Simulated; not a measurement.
In doubt: masses and optical values from hybrid runs of this build are listed as unsure (in some of the runs), which bears on the screening that GW takes from such a start.

Consider ZnGaAsSe (zincblende [110] superlattice) (Pmm2).

The structure was built from a prototype and need not be the compound's stable phase.

```cif
data_structure
_symmetry_space_group_name_H-M 'P 1'
_symmetry_Int_Tables_number 1
_cell_length_a 3.9505
_cell_length_b 5.5491
_cell_length_c 4.0038
_cell_angle_alpha 89.996
_cell_angle_beta 90.000
_cell_angle_gamma 90.000
_cell_volume 87.77
loop_
_atom_site_label
_atom_site_type_symbol
_atom_site_fract_x
_atom_site_fract_y
_atom_site_fract_z
_atom_site_occupancy
Zn1 Zn 0.00000 0.98340 0.24996 1
Se2 Se 0.50000 0.24752 0.25003 1
Ga3 Ga 0.50000 0.51399 0.75003 1
As4 As 0.00000 0.75509 0.74998 1
```

The structure was relaxed with LDA. The runs that relaxed it are not among those shown.

Gaps computed with an electronic-structure code without a self-energy: HSE06 1.24 eV and LDA 0.28 eV.

Question: Estimate the G0W0@HSE06 gap with 4×4×4 mesh, 79 empty bands, screening to 54 eV, PAW set soft_1 files.

About 1.52 eV: on its mesh the run moves the gap from 1.24 eV by +0.28 eV. Among the scalar-relativistic levels given, HSE06 is nearest (−0.28 eV). Bands and cutoff are finite, so the gap is not at the basis limit. The miss can reach some tenths of an eV and take either sign; the mesh is an error of its own. The 4×4×4 mesh is coarse for this cell (its supercell is 16 Å along the shortest edge). The RPA ε∞ on it, from the HSE06 start, is 8.16, 9.23 and 9.75; such meshes misread the long-range screening, most where the gap is narrow. The many-body steps are scalar-relativistic: spin-orbit coupling is not in them.

Wall times of the underlying runs (ZnGaAsSe, 4 atoms, cutoff 420 eV), all on 4 threads of Arm Neoverse V1, shared host:

| run | level | k-mesh | empty bands | screening cutoff | frequencies | wall time |
| --- | --- | --- | --- | --- | --- | --- |
| SCF | LDA | 6×4×6 | – | – | – | 6.5 s |
| SCF and bands | HSE06 | 4×4×4 | – | – | – | 73 s |
| G0W0 | HSE06 | 4×4×4 | 79 | 54 eV | contour deformation | 2.5 min |

[Paths, hosts, dates, memory and timing lines, banners, echoed tables and standing remarks are left out of the program output.]

[Logs are printed without paths, hosts, clocks, repeated set-up lines and the standing remarks that a program may print on its own settings, such as how far it seeks lower states.]

[Runs of the session that timed out or met a known fault of the program may be left out.]

[Cells called generated may have been cut or substituted from an entry of the Crystallography Open Database or the Materials Project.]

[Hosts, paths, dates, database ids (printed as entryN), source tags and the programs' standing remarks are cut or masked in the printed files.]
